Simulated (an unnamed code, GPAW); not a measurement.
# antimonene monolayer: dipole along the normal against field, fitted and tested on a withheld row

System: antimonene monolayer, 2 Sb in the cell. Cell as run: a = 4.123, b = 4.123, c = 15.634 Å, angles 90.0, 90.0, 120.0°, 2 atoms.

Method: unnamed-code plane waves; layer without images along its normal, relaxation of atoms and in-plane cell; induced dipole against applied field (GPAW 26.7.0 and the unnamed code). Settings shared by all rows: cutoff 400 eV. The levels nearest the Fermi level on the mesh lie 1.32 eV apart, so the slab is gapped there: the smearing puts the Fermi level inside the gap, and from either face the ionisation energy is the work function plus 0.63 eV. Both are Kohn-Sham levels on the mesh, and semilocal gaps are too small, so the affinity tends to come out too large and the ionisation energy too small. The layer's cell and atoms come from the relaxation; spin-orbit coupling and temperature are left out.

Computed values, one withheld:

```csv
field (V/Å),dipole along the normal (e·Å)
-0.2,-0.0736
-0.1,-0.0368
-0.05,-0.0184
0,0.0002
0.05,0.0184
0.1,0.0368
0.2,0.0736
0.3,?
```

Fit the rows given and predict the dipole along the normal at field = 0.3 V/Å.

**Law.** In a weak field the induced dipole is proportional to the field, so the points should lie on a straight line whose intercept is the permanent dipole. In symbols, p = c0 + c1 F, with dipole along the normal in e·Å.

**Fit.** Least squares on 7 rows: the means are -3.9651e-18 for F and 2.8571e-5 for the value; the sums about the means are Sxx = 0.105 and Sxy = 0.03864. So c1 = Sxy/Sxx = 0.368 and c0 = 2.8571e-5 − c1 × (-3.9651e-18) = 2.8571e-5.

```csv
field (V/Å),computed,fit,computed − fit
-0.2,-0.0736,-0.07357,-0.00003
-0.1,-0.0368,-0.03677,-0.00003
-0.05,-0.0184,-0.01837,-0.00003
0,0.0002,0.00003,0.00017
0.05,0.0184,0.01843,-0.00003
0.1,0.0368,0.03683,-0.00003
0.2,0.0736,0.07363,-0.00003
```

The slope, 0.368 e Å²/V, is the response of the cell; times 14.40 eV Å it is a polarisability volume α of 5.3 Å³. Over the cell's area of 14.72 Å², 4πα/A = 4.52 Å, which in a slab model is d (1 − 1/ε).

**Prediction.** At field = 0.3 V/Å the law predicts 0.11043 e·Å. The computed value is 0.1105 e·Å, within one unit of its last digit of the prediction. The row lies beyond the fitted rows, so this is an extrapolation. The miss is of the size of the rounding of the printed values.

Wall times in the study that this comes from, which may hold more runs than are used here (GPAW, whole script, PBE, Sb, 2 atoms, k-mesh 9×9, cutoff 400 eV): 8 runs, 10 to 30 s each, on 1 thread of Intel Xeon 6975P-C (Granite Rapids), shared host.

[Logs are printed without paths, hosts, clocks, repeated set-up lines and the standing remarks that a program may print on its own settings, such as how far it seeks lower states.]

[Hosts, paths, dates, database ids (printed as entryN), source tags and the programs' standing remarks are cut or masked in the printed files.]
